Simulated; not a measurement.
Entries from a set of simulations; values are calculated unless marked as measured.

```
! title: I(V) of Ta(110) / 5.25 Å vacuum / Ta(110)
! method: plane-wave DFT, PBE, PAW files; density and current solved under bias between two reservoirs (Landauer), atoms on ideal sites (and 1 further level or step)
! program: unnamed code
! settings of one run: cutoff 420 eV, 7×7×1 k-mesh, Fermi-Dirac occupations, smearing width 0.1 eV, left face Ta(110), right face Ta(110), gap 5.25 A, plane to plane
! cost: 2 runs, 74 min in all on 4 threads of Arm Neoverse V1, shared host (the runs of this entry)
! notes: The program’s warnings: xc potential rough in thin density. The current falls between 0.6 and 1.5 V, a negative differential conductance; with so few voltages its onset is rough. Spin-orbit coupling is left out, which matters for Ta.
! conductance at 0 V: 2.8e14 S/m²
! current density at 0.3 V: 6.23e13 A/m²
! current density at 0.6 V: 8.69e13 A/m²
! current density at 1 V: 7.80e13 A/m²
! current density at 1.5 V: 7.00e13 A/m²
! current density at 2 V: 8.20e13 A/m²
! voltage drop at 2 V: 1.92 V
CELL_PARAMETERS angstrom
1.65128 -2.33526 0.00000
1.65128 2.33526 0.00000
0.00000 0.00000 65.95525
ATOMIC_POSITIONS crystal
Ta 0.00000 0.00000 0.10613
Ta 0.50000 0.50000 0.14154
Ta 0.00000 0.00000 0.17695
Ta 0.50000 0.50000 0.21235
Ta 0.00000 0.00000 0.24776
Ta 0.50000 0.50000 0.28317
Ta 0.00000 0.00000 0.31857
Ta 0.50000 0.50000 0.35398
Ta 0.00000 0.00000 0.38939
Ta 0.50000 0.50000 0.42479
Ta 0.00000 0.00000 0.46020
Ta 0.00000 0.00000 0.53980
Ta 0.50000 0.50000 0.57521
Ta 0.00000 0.00000 0.61061
Ta 0.50000 0.50000 0.64602
Ta 0.00000 0.00000 0.68143
Ta 0.50000 0.50000 0.71683
Ta 0.00000 0.00000 0.75224
Ta 0.50000 0.50000 0.78765
Ta 0.00000 0.00000 0.82305
Ta 0.50000 0.50000 0.85846
Ta 0.00000 0.00000 0.89387
```

[Logs are printed without paths, hosts, clocks, repeated set-up lines and the standing remarks that a program may print on its own settings, such as how far it seeks lower states.]

[Hosts, paths, dates, database ids (printed as entryN), source tags and the programs' standing remarks are cut or masked in the printed files.]
